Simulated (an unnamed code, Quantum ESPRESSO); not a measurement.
# Be(0001), 4 layers against a metal electrode, part 2 of 6

How does the Fermi level of Be(0001), 4 layers move as charge is added against a counter-electrode?

Quantum ESPRESSO 7.5; plane-wave DFT, PBEsol, GBRV ultrasoft pseudopotentials; geometry by the unnamed code with PAW datasets.

So far. Step 2 (Relaxation with the unnamed code):  Held were the atoms numbered 1 and 2; the forces quoted are those on the free ones.

### 3. Self-consistent run: charge -0.0136 e

ESM with bc3 puts vacuum below and a metal electrode at the cell's upper end, z = c/2, which holds the counter charge and sets the zero of potential. tot_charge counts missing electrons, so a negative value adds electrons. The energies and forces that the log prints for charged cells are not used here.

Level of this step: plane-wave DFT, PBEsol, GBRV ultrasoft pseudopotentials (Quantum ESPRESSO 7.5).

q0.in

```
&control
  prefix = 'q0'
  outdir = './out'
  pseudo_dir = './pseudo'
  calculation = 'scf'
  tprnfor = .true.
/
&system
  ibrav = 0
  nat = 4
  ntyp = 1
  ecutwfc = 40
  ecutrho = 200
  occupations = 'smearing'
  smearing = 'mv'
  degauss = 0.02
  assume_isolated = 'esm'
  esm_bc = 'bc3'
  tot_charge = -0.0136
/
&electrons
  conv_thr = 1e-08
  mixing_beta = 0.4
  electron_maxstep = 120
  mixing_mode = 'local-TF'
/
ATOMIC_SPECIES
  Be  9.0122  be_pbesol_v1.4.uspp.F.UPF
CELL_PARAMETERS angstrom
  2.29000000001942 0.00000000000000 0.00000000000000
  1.14500000000971 1.98319817468318 0.00000000000000
  0.00000000000000 0.00000000000000 20.38264500000000
ATOMIC_POSITIONS crystal
  Be  0.666666666667 0.666666666667 -0.010216022798
  Be  0.000000000000 0.000000000000 0.077810580202
  Be  0.666666666667 0.666666666667 0.165800000394
  Be  -0.000000000000 0.000000000000 0.255522753107
K_POINTS automatic
  12 12 1 0 0 0
```

Command:

```
$ OMP_NUM_THREADS=1 mpirun -n 2 pw.x -nk 2 -in q0.in > q0.out
```

Output:

```text
Program PWSCF v.7.5 starts
[citation notice left out]

     Parallel version (MPI & OpenMP), running on       2 processor cores
     Number of MPI processes:                 2
     Threads/MPI process:                     1

     MPI processes distributed on     1 nodes
[...]
Current dimensions of program PWSCF are:
     Max number of different atomic species (ntypx) = 10
     Max number of k-points (npk) =  40000
     Max angular momentum in pseudopotentials (lmaxx) =  4
     Message from routine setup:
     using ibrav=0 with symmetry is DISCOURAGED, use correct ibrav instead

     K-points division:     npool     =       2
     Subspace diagonalization in iterative solution of the eigenvalue problem:
     a serial algorithm will be used

     G-vector sticks info
     --------------------
     sticks:   dense  smooth     PW     G-vecs:    dense   smooth      PW
     Sum         253     199     73                29861    21257    4303

     Using Slab Decomposition

     bravais-lattice index     =            0
     lattice parameter (alat)  =       4.3275  a.u.
     unit-cell volume          =     624.6816 (a.u.)^3
     number of atoms/cell      =            4
     number of atomic types    =            1
     number of electrons       =        16.01
     number of Kohn-Sham states=           12
     kinetic-energy cutoff     =      40.0000  Ry
     charge density cutoff     =     200.0000  Ry
     scf convergence threshold =      1.0E-08
     mixing beta               =       0.4000
     number of iterations used =            8  local-TF  mixing
     Exchange-correlation= SLA  PW   PSX  PSC
                           (   1   4  10   8   0   0   0)

     Effective Screening Medium Method
     =================================
     Boundary Conditions: Vacuum-Slab-Metal
     total charge in unit cell        =  -0.0136
     grid points for fit at edges     =        4

     celldm(1)=   4.327473  celldm(2)=   0.000000  celldm(3)=   0.000000
     celldm(4)=   0.000000  celldm(5)=   0.000000  celldm(6)=   0.000000

     crystal axes: (cart. coord. in units of alat)
               a(1) = (   1.000000   0.000000   0.000000 )
               a(2) = (   0.500000   0.866025   0.000000 )
               a(3) = (   0.000000   0.000000   8.900718 )

     reciprocal axes: (cart. coord. in units 2 pi/alat)
               b(1) = (  1.000000 -0.577350  0.000000 )
               b(2) = (  0.000000  1.154701  0.000000 )
               b(3) = (  0.000000  0.000000  0.112350 )

     PseudoPot. # 1 for Be read from file:
     ./pseudo/be_pbesol_v1.4.uspp.F.UPF
     Pseudo is Ultrasoft, Zval =  4.0
     Generated by new atomic code, or converted to UPF format
     Using radial grid of  769 points,  6 beta functions with:
                l(1) =   0
                l(2) =   0
                l(3) =   0
                l(4) =   1
                l(5) =   1
                l(6) =   2
     Q(r) pseudized with 10 coefficients,  rinner =    1.000   1.000   1.000
                                                       1.000   1.000

     atomic species   valence    mass     pseudopotential
     Be                4.00     9.01220     Be( 1.00)

      6 Sym. Ops. (no inversion) found

   Cartesian axes

     site n.     atom                  positions (alat units)
         1        Be     tau(   1) = (   1.0000000   0.5773503  -0.0909299  )
         2        Be     tau(   2) = (   0.0000000   0.0000000   0.6925701  )
         3        Be     tau(   3) = (   1.0000000   0.5773503   1.4757391  )
         4        Be     tau(   4) = (   0.0000000   0.0000000   2.2743361  )

     number of k points=    19  Marzari-Vanderbilt smearing, width (Ry)=  0.0200
                       cart. coord. in units 2pi/alat
        k(    1) = (   0.0000000   0.0000000   0.0000000), wk =   0.0138889
        k(    2) = (   0.0000000   0.0962250   0.0000000), wk =   0.0833333
        k(    3) = (   0.0000000   0.1924501   0.0000000), wk =   0.0833333
        k(    4) = (   0.0000000   0.2886751   0.0000000), wk =   0.0833333
        k(    5) = (   0.0000000   0.3849002   0.0000000), wk =   0.0833333
        k(    6) = (   0.0000000   0.4811252   0.0000000), wk =   0.0833333
        k(    7) = (   0.0000000  -0.5773503   0.0000000), wk =   0.0416667
        k(    8) = (   0.0833333   0.1443376   0.0000000), wk =   0.0833333
        k(    9) = (   0.0833333   0.2405626   0.0000000), wk =   0.1666667
        k(   10) = (   0.0833333   0.3367877   0.0000000), wk =   0.1666667
[...]
k(   19) = (   0.3333333  -0.5773503   0.0000000), wk =   0.0277778

     Dense  grid:    29861 G-vectors     FFT dimensions: (  20,  20, 180)

     Smooth grid:    21257 G-vectors     FFT dimensions: (  18,  18, 160)

     Initial potential from superposition of free atoms

     starting charge      15.9994, renormalised to      16.0136

     negative rho (up, down):  4.403E-05 0.000E+00
     Starting wfcs are   20 randomized atomic wfcs

     Self-consistent Calculation

     iteration #  1     ecut=    40.00 Ry     beta= 0.40
     Davidson diagonalization with overlap
     ethr =  1.00E-02,  avg # of iterations =  4.6

     negative rho (up, down):  6.035E-05 0.000E+00

     total energy              =    -112.27496447 Ry
     estimated scf accuracy    <       0.44896205 Ry

     iteration #  2     ecut=    40.00 Ry     beta= 0.40
[...]
negative rho (up, down):  2.631E-06 0.000E+00

[...]
total energy              =    -112.26745346 Ry
     estimated scf accuracy    <       0.22151979 Ry

     iteration #  3     ecut=    40.00 Ry     beta= 0.40
[...]
negative rho (up, down):  2.628E-08 0.000E+00

[...]
total energy              =    -112.29514722 Ry
     estimated scf accuracy    <       0.01485776 Ry

     iteration #  4     ecut=    40.00 Ry     beta= 0.40
[...]
c_bands:  2 eigenvalues not converged
     c_bands:  2 eigenvalues not converged
     c_bands:  1 eigenvalues not converged
     c_bands:  2 eigenvalues not converged
     c_bands:  1 eigenvalues not converged
[...]
negative rho (up, down):  1.820E-07 0.000E+00

[...]
total energy              =    -112.32660844 Ry
[...]
estimated scf accuracy    <       0.02167727 Ry

     iteration #  6     ecut=    40.00 Ry     beta= 0.40
[...]
negative rho (up, down):  4.730E-07 0.000E+00

[...]
total energy              =    -112.31917846 Ry
     estimated scf accuracy    <       0.01291134 Ry

     iteration #  7     ecut=    40.00 Ry     beta= 0.40
[...]
negative rho (up, down):  7.176E-07 0.000E+00

[...]
total energy              =    -112.32030399 Ry
     estimated scf accuracy    <       0.00782473 Ry

     iteration #  8     ecut=    40.00 Ry     beta= 0.40
[...]
c_bands:  1 eigenvalues not converged
[...]
negative rho (up, down):  5.691E-04 0.000E+00

[...]
total energy              =    -112.31982445 Ry
     estimated scf accuracy    <       0.00939960 Ry

     iteration #  9     ecut=    40.00 Ry     beta= 0.40
[...]
negative rho (up, down):  6.657E-04 0.000E+00

[...]
total energy              =    -112.32092066 Ry
     estimated scf accuracy    <       0.02527542 Ry

     iteration # 10     ecut=    40.00 Ry     beta= 0.40
[...]
negative rho (up, down):  5.005E-04 0.000E+00

[...]
total energy              =    -112.31787133 Ry
     estimated scf accuracy    <       0.01979055 Ry

     iteration # 11     ecut=    40.00 Ry     beta= 0.40
[...]
negative rho (up, down):  5.510E-04 0.000E+00

[...]
total energy              =    -112.31701504 Ry
     estimated scf accuracy    <       0.00966483 Ry

     iteration # 12     ecut=    40.00 Ry     beta= 0.40
[...]
negative rho (up, down):  1.023E-03 0.000E+00

[...]
total energy              =    -112.31516323 Ry
     estimated scf accuracy    <       0.00515752 Ry

     iteration # 13     ecut=    40.00 Ry     beta= 0.40
[...]
c_bands:  1 eigenvalues not converged
     c_bands:  1 eigenvalues not converged
     c_bands:  1 eigenvalues not converged
     c_bands:  1 eigenvalues not converged
     c_bands:  1 eigenvalues not converged
     c_bands:  2 eigenvalues not converged
[...]
negative rho (up, down):  5.363E-04 0.000E+00

[...]
total energy              =    -112.31614435 Ry
     estimated scf accuracy    <       0.00051004 Ry

     iteration # 14     ecut=    40.00 Ry     beta= 0.40
[...]
c_bands:  3 eigenvalues not converged
     c_bands:  2 eigenvalues not converged
     c_bands:  2 eigenvalues not converged
     c_bands:  2 eigenvalues not converged
     c_bands:  2 eigenvalues not converged
     c_bands:  2 eigenvalues not converged
[...]
negative rho (up, down):  1.057E-03 0.000E+00

[...]
total energy              =    -112.31519818 Ry
     estimated scf accuracy    <       0.00044467 Ry

[...]
iteration # 19     ecut=    40.00 Ry     beta= 0.40
[...]
c_bands:  1 eigenvalues not converged
     c_bands:  1 eigenvalues not converged
     c_bands:  1 eigenvalues not converged
[...]
negative rho (up, down):  2.104E-04 0.000E+00

[...]
total energy              =    -112.31534936 Ry
     estimated scf accuracy    <       0.00001911 Ry

     iteration # 20     ecut=    40.00 Ry     beta= 0.40
[...]
negative rho (up, down):  7.252E-05 0.000E+00

[...]
total energy              =    -112.31534090 Ry
     estimated scf accuracy    <       0.00000767 Ry

     iteration # 21     ecut=    40.00 Ry     beta= 0.40
[...]
c_bands:  1 eigenvalues not converged
[...]
negative rho (up, down):  3.916E-05 0.000E+00

[...]
total energy              =    -112.31528091 Ry
     estimated scf accuracy    <       0.00000056 Ry

     iteration # 22     ecut=    40.00 Ry     beta= 0.40
[...]
c_bands:  1 eigenvalues not converged
[...]
negative rho (up, down):  3.797E-05 0.000E+00

[...]
total energy              =    -112.31526993 Ry
     estimated scf accuracy    <       0.00000019 Ry

     iteration # 23     ecut=    40.00 Ry     beta= 0.40
[...]
negative rho (up, down):  3.754E-05 0.000E+00

[...]
total energy              =    -112.31524093 Ry
     estimated scf accuracy    <       0.00000007 Ry

     iteration # 24     ecut=    40.00 Ry     beta= 0.40
[...]
negative rho (up, down):  4.005E-05 0.000E+00

[...]
total energy              =    -112.31523564 Ry
     estimated scf accuracy    <       0.00000011 Ry

     iteration # 25     ecut=    40.00 Ry     beta= 0.40
[...]
negative rho (up, down):  4.040E-05 0.000E+00

[...]
total energy              =    -112.31523395 Ry
     estimated scf accuracy    <       0.00000003 Ry

     iteration # 26     ecut=    40.00 Ry     beta= 0.40
[...]
negative rho (up, down):  3.974E-05 0.000E+00

[...]
End of self-consistent calculation

          k = 0.0000 0.0000 0.0000 (  2735 PWs)   bands (ev):

  -101.9094-101.8746-101.8232-101.7807 -13.4470 -12.0368  -9.9122  -6.6384
    -5.5214  -0.0050   0.8897   1.9887

          k = 0.0000 0.0962 0.0000 (  2733 PWs)   bands (ev):

  -101.9085-101.8738-101.8223-101.7800 -13.2502 -11.8374  -9.7073  -6.4345
    -5.2731   0.1757   1.1184   2.2171

          k = 0.0000 0.1925 0.0000 (  2697 PWs)   bands (ev):

  -101.9061-101.8713-101.8197-101.7778 -12.6595 -11.2409  -9.0983  -5.8376
    -4.5304   0.6621   1.8181   2.9001

          k = 0.0000 0.2887 0.0000 (  2670 PWs)   bands (ev):

  -101.9029-101.8681-101.8164-101.7750 -11.6768 -10.2553  -8.1076  -4.9149
    -3.3034   1.1588   2.9266   3.9253

          k = 0.0000 0.3849 0.0000 (  2656 PWs)   bands (ev):

  -101.8998-101.8649-101.8131-101.7721 -10.3138  -8.9085  -6.8084  -3.9650
    -1.6403   0.5522   2.2824   3.9201

          k = 0.0000 0.4811 0.0000 (  2652 PWs)   bands (ev):

  -101.8975-101.8626-101.8107-101.7701  -8.6302  -7.3134  -5.5131  -4.2539
    -0.4635   0.2075   0.6614   1.9510

[...]
the Fermi energy is    -3.5022 ev

!    total energy              =    -112.31523566 Ry
     estimated scf accuracy    <          7.9E-10 Ry
     smearing contrib. (-TS)   =      -0.00075183 Ry
     internal energy E=F+TS    =    -112.31448383 Ry

     The total energy is F=E-TS. E is the sum of the following terms:
     one-electron contribution =   -4948.78787284 Ry
     hartree contribution      =    2455.09366695 Ry
     xc contribution           =     -19.66896595 Ry
     ewald contribution        =    2401.04868802 Ry

     convergence has been achieved in  26 iterations

     Forces acting on atoms (cartesian axes, Ry/au):

     atom    1 type  1   force =     0.00000000    0.00000000   -0.00361521
     atom    2 type  1   force =     0.00000000    0.00000000    0.00423598
     atom    3 type  1   force =     0.00000000    0.00000000   -0.00021960
     atom    4 type  1   force =     0.00000000    0.00000000   -0.00031314

     Total force =     0.005582     Total SCF correction =     0.000079

[...]
=------------------------------------------------------------------------------=
   JOB DONE.
=------------------------------------------------------------------------------=
[...]
```

Read from the output:

```
Fermi energy                                                   : -3.502 eV
vacuum line at the lower end of the cell, over the Fermi level : 5.421 eV
slope of the potential above                                   : -0.5410 eV/Å
vacuum line at the upper end of the cell, over the Fermi level : 3.502 eV
```

The potential energy, planar mean oscillates, so the rows of the table below give means over windows of 1.81 Å about each position, cut where the curve ends. Its maxima inside the range that stand out by 2 % of the span (Å: eV): 0.7: -1.04, 2.5: -1.14, 4.3: -0.828, 7.4: 4.85. Its minima: -0.2: -7.60, 1.6: -7.84, 3.4: -7.87, 5.2: -7.63.

Electrostatic potential energy of an electron; zero at the Fermi level. Potential energy, planar mean against z; means over each step:

```tsv
z (Å)	potential energy, planar mean (eV)
-9.29	5.42
-7.47	5.42
-5.66	5.42
-3.85	5.41
-2.04	4.63
-0.23	-4.42
1.58	-4.92
3.39	-4.92
5.20	-4.47
7.01	4.25
8.82	4.24
```

The run needed 26 iterations to bring the estimated error under 1e-08 Ry.

Inside the slab this potential holds the local part of the pseudopotentials, which can be repulsive at the nuclei; only its value in the vacuum has a meaning of its own.

Gauss's law asks for a slope of 180.95 q/A = -0.542 eV/Å in the gap; the run gives -0.541.

### 4. SCF with pw.x: charge -0.0068 e

The charge is stepped; where the run before has converged, its density is the start.

q1.in, as its differences from the input of step 3:

```diff
@@ -1,3 +1,3 @@
 &control
-  prefix = 'q0'
+  prefix = 'q1'
   outdir = './out'
@@ -18,3 +18,3 @@
   esm_bc = 'bc3'
-  tot_charge = -0.0136
+  tot_charge = -0.0068
 /
@@ -25,2 +25,3 @@
   mixing_mode = 'local-TF'
+  startingpot = 'file'
 /
```

Command:

```
$ cp -r out/q0.save out/q1.save
$ OMP_NUM_THREADS=1 mpirun -n 2 pw.x -nk 2 -in q1.in > q1.out
```

Output:

```text
[banner, memory and clock lines left out]
Program PWSCF v.7.5 starts
[...]
Message from routine setup:
[...]
number of electrons       =        16.01
     number of Kohn-Sham states=           12
     kinetic-energy cutoff     =      40.0000  Ry
     charge density cutoff     =     200.0000  Ry
[...]
number of k points=    19  Marzari-Vanderbilt smearing, width (Ry)=  0.0200
[...]
Dense  grid:    29861 G-vectors     FFT dimensions: (  20,  20, 180)
[...]
The initial density is read from file :
[...]
negative rho (up, down):  3.973E-05 0.000E+00
     Starting wfcs are   20 randomized atomic wfcs
[...]
negative rho (up, down):  1.749E-04 0.000E+00
[...]
estimated scf accuracy    <       0.10224594 Ry
[...]
negative rho (up, down):  4.635E-04 0.000E+00
[...]
estimated scf accuracy    <       0.03203626 Ry
[...]
negative rho (up, down):  4.669E-04 0.000E+00
[...]
estimated scf accuracy    <       0.00431307 Ry
[...]
negative rho (up, down):  4.684E-04 0.000E+00
[...]
estimated scf accuracy    <       0.00468849 Ry
[...]
negative rho (up, down):  4.397E-04 0.000E+00
[...]
estimated scf accuracy    <       0.00457129 Ry
[...]
negative rho (up, down):  5.183E-04 0.000E+00
[...]
estimated scf accuracy    <       0.00697482 Ry
[...]
negative rho (up, down):  3.529E-04 0.000E+00
[...]
estimated scf accuracy    <       0.00409472 Ry
[...]
negative rho (up, down):  2.639E-04 0.000E+00
[...]
estimated scf accuracy    <       0.00183222 Ry
[...]
negative rho (up, down):  9.067E-05 0.000E+00
[...]
estimated scf accuracy    <       0.00176529 Ry
[...]
negative rho (up, down):  7.623E-05 0.000E+00
[...]
estimated scf accuracy    <       0.00092717 Ry
[...]
negative rho (up, down):  7.289E-05 0.000E+00
[...]
estimated scf accuracy    <       0.00099344 Ry
[...]
negative rho (up, down):  9.851E-07 0.000E+00
[...]
estimated scf accuracy    <       0.00096769 Ry
[...]
negative rho (up, down):  9.261E-07 0.000E+00
[...]
estimated scf accuracy    <       0.00006143 Ry
[...]
negative rho (up, down):  7.258E-07 0.000E+00
[...]
estimated scf accuracy    <       0.00016738 Ry
[...]
negative rho (up, down):  6.121E-07 0.000E+00
[...]
estimated scf accuracy    <       0.00015732 Ry
[...]
negative rho (up, down):  6.595E-06 0.000E+00
[...]
estimated scf accuracy    <       0.00016621 Ry
[...]
negative rho (up, down):  4.455E-06 0.000E+00
[...]
estimated scf accuracy    <       0.00005057 Ry
[...]
negative rho (up, down):  6.070E-06 0.000E+00
[...]
estimated scf accuracy    <       0.00002154 Ry
[...]
negative rho (up, down):  1.221E-05 0.000E+00
[...]
estimated scf accuracy    <       0.00001534 Ry
[...]
negative rho (up, down):  3.563E-05 0.000E+00
[...]
estimated scf accuracy    <       0.00000558 Ry
[...]
negative rho (up, down):  3.325E-05 0.000E+00
[...]
estimated scf accuracy    <       0.00000071 Ry
[...]
negative rho (up, down):  4.457E-05 0.000E+00
[...]
estimated scf accuracy    <       0.00000076 Ry
[...]
negative rho (up, down):  3.633E-05 0.000E+00
[...]
estimated scf accuracy    <       0.00000105 Ry
[...]
negative rho (up, down):  5.047E-05 0.000E+00
[...]
estimated scf accuracy    <       0.00000108 Ry
[...]
negative rho (up, down):  2.793E-05 0.000E+00
[...]
estimated scf accuracy    <       0.00000143 Ry
[...]
negative rho (up, down):  3.132E-05 0.000E+00
[...]
estimated scf accuracy    <       0.00000081 Ry
[...]
negative rho (up, down):  2.939E-05 0.000E+00
[...]
estimated scf accuracy    <       0.00000076 Ry
[...]
negative rho (up, down):  3.044E-05 0.000E+00
[...]
estimated scf accuracy    <       0.00000155 Ry
[...]
negative rho (up, down):  4.014E-05 0.000E+00
[...]
estimated scf accuracy    <       0.00000178 Ry
[...]
negative rho (up, down):  4.353E-05 0.000E+00
[...]
estimated scf accuracy    <       0.00000035 Ry
[...]
negative rho (up, down):  4.543E-05 0.000E+00
[...]
estimated scf accuracy    <       0.00000002 Ry
[...]
negative rho (up, down):  4.448E-05 0.000E+00
[...]
estimated scf accuracy    <       0.00000004 Ry
[...]
negative rho (up, down):  4.827E-05 0.000E+00
[...]
estimated scf accuracy    <       0.00000021 Ry
[...]
negative rho (up, down):  4.700E-05 0.000E+00
[...]
estimated scf accuracy    <       0.00000007 Ry
[...]
negative rho (up, down):  4.281E-05 0.000E+00
[...]
estimated scf accuracy    <       0.00000004 Ry
[...]
negative rho (up, down):  4.097E-05 0.000E+00
[...]
the Fermi energy is    -4.4423 ev
!    total energy              =    -112.31317750 Ry
     estimated scf accuracy    <          8.5E-09 Ry
     smearing contrib. (-TS)   =      -0.00078496 Ry
     internal energy E=F+TS    =    -112.31239255 Ry
[...]
one-electron contribution =   -4947.68335815 Ry
     hartree contribution      =    2453.98836221 Ry
     xc contribution           =     -19.66608462 Ry
     ewald contribution        =    2401.04868802 Ry
     convergence has been achieved in  36 iterations
[...]
Total force =     0.005504     Total SCF correction =     0.000290
[...]
```

Read from the output:

```
Fermi energy                                                   : -4.442 eV
vacuum line at the lower end of the cell, over the Fermi level : 5.422 eV
slope of the potential above                                   : -0.2701 eV/Å
vacuum line at the upper end of the cell, over the Fermi level : 4.443 eV
```

The electrode's potential over the Fermi level goes from 3.502 to 4.443 eV, the far face's from 5.421 to 5.422 eV.

[end of part 2 of 6]

[Logs are printed without paths, hosts, clocks, repeated set-up lines and the standing remarks that a program may print on its own settings, such as how far it seeks lower states.]

[Hosts, paths, dates, database ids (printed as entryN), source tags and the programs' standing remarks are cut or masked in the printed files.]

[Maps of the electrostatic potential energy from the unnamed code leave out the sawtooth potential of an applied field or a dipole correction, so their vacuum need not be flat; planar profiles and work functions include it.]
